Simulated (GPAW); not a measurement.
Records of electronic-structure calculations.

## A GW chain in GPAW: RbCl (honeycomb monolayer)

The cell holds 2 atoms: 1 Rb and 1 Cl. Its edges and angles: a = 5.232 Å, b = 5.232 Å, c = 11.400 Å, α = 90.0°, β = 90.0°, γ = 120.0°. Vacuum lies along c.

```
method               : DFT, LDA, plane waves, PAW (and 1 further level or step)
program              : GPAW 26.7.0
settings of one run  : cutoff 550 eV, GPAW PAW setups 1.2.1 data release, 6×6×1 k-mesh
cost                 : 5 runs, 6.9 min in all on 4 MPI ranks of Arm Neoverse V2, shared host (the runs of this entry)
notes                : Values taken over the cell’s volume include its vacuum. The start is a generated structure, not a measured one. Limits: no spin-orbit coupling. Bands and cutoff are finite, so the gap is not at the basis limit. The miss can reach some tenths of an eV and take either sign; the mesh is an error of its own.
LDA gap              : 4.63 eV, indirect
G0W0 gap on the mesh : 8.19 eV
GW settings          : 6×6×1 mesh, 204 bands, screening to 48 eV, full frequency, Hilbert transform
known limits         : not at the basis limit; no spin-orbit coupling
```

G0W0 moves the gap on the mesh from 4.63 eV to 8.19 eV (+3.56 eV), with Z of 0.83 and 0.93 at the edges. Only 2 of the mesh's irreducible points were corrected, so a valley elsewhere could overtake.

[Paths, hosts, dates, memory and timing lines, banners, echoed tables and standing remarks are left out of the program output.]

[Logs are printed without paths, hosts, clocks, repeated set-up lines and the standing remarks that a program may print on its own settings, such as how far it seeks lower states.]

[Runs of the session that timed out or met a known fault of the program may be left out.]

[Hosts, paths, dates, database ids (printed as entryN), source tags and the programs' standing remarks are cut or masked in the printed files.]
